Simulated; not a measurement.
In doubt: masses and optical values from hybrid runs of this build are listed as unsure (in some of the runs), which bears on the screening that GW takes from such a start.

System: MoS2 (2H monolayer).

The cell holds 3 atoms: 1 Mo and 2 S. Cell: a = 3.185 Å, b = 3.185 Å, c = 29.500 Å, α = 90.0°, β = 90.0°, γ = 120.0°. Vacuum lies along c.

```xyz
3
Lattice="3.1845 0.0000 0.0000 -1.5923 2.7579 0.0000 0.0000 0.0000 29.5000" Properties=species:S:1:pos:R:3
Mo    0.0000    1.8386   14.7500
S     1.5923    0.9193   16.3126
S     1.5923    0.9193   13.1874
```

The structure was relaxed with PBE. The runs that relaxed it are not among those shown. PAW set soft_2, made with PBE.

Gaps computed with an electronic-structure code without a self-energy: HSE06 2.13 eV, r2SCAN 1.74 eV and PBE0 2.78 eV.

Question: Estimate the G0W0@HSE06 gap with 12×12×1 mesh, 195 empty bands, screening to 48 eV, default PAW files.

About 2.64 eV: on its mesh the run moves the gap from 2.13 eV by +0.51 eV. Among the scalar-relativistic levels given, PBE0 is nearest (+0.14 eV). Bands and cutoff are finite, so the gap is not at the basis limit. The miss can reach some tenths of an eV and take either sign; the mesh is an error of its own. The many-body steps are scalar-relativistic: spin-orbit coupling is not in them.

Wall times in the study that this comes from, which may hold more runs than are used here (MoS2, 3 atoms), all on 1 × NVIDIA H100 80GB HBM3 (shared by up to 3 runs) with 3 threads of AMD EPYC 7R13 (Zen 3), shared host:

| run | level | k-mesh | cutoff | empty bands | screening cutoff | frequencies | wall time |
| --- | --- | --- | --- | --- | --- | --- | --- |
| SCF and bands | HSE06 | 9×9×1 | 420 eV | – | – | – | 23 s |
| SCF and bands | r2SCAN | 9×9×1 | 500 eV | – | – | – | 2.6 s |
| G0W0 | HSE06 | 12×12×1 | 420 eV | 195 | 48 eV | contour deformation | 67 s |
| SCF and bands | PBE0 | 9×9×1 | 420 eV | – | – | – | 14 s |

[Paths, hosts, dates, memory and timing lines, banners, echoed tables and standing remarks are left out of the program output.]

[Logs are printed without paths, hosts, clocks, repeated set-up lines and the standing remarks that a program may print on its own settings, such as how far it seeks lower states.]

[Runs of the session that timed out or met a known fault of the program may be left out.]

[Cells called generated may have been cut or substituted from an entry of the Crystallography Open Database or the Materials Project.]

[Hosts, paths, dates, database ids (printed as entryN), source tags and the programs' standing remarks are cut or masked in the printed files.]
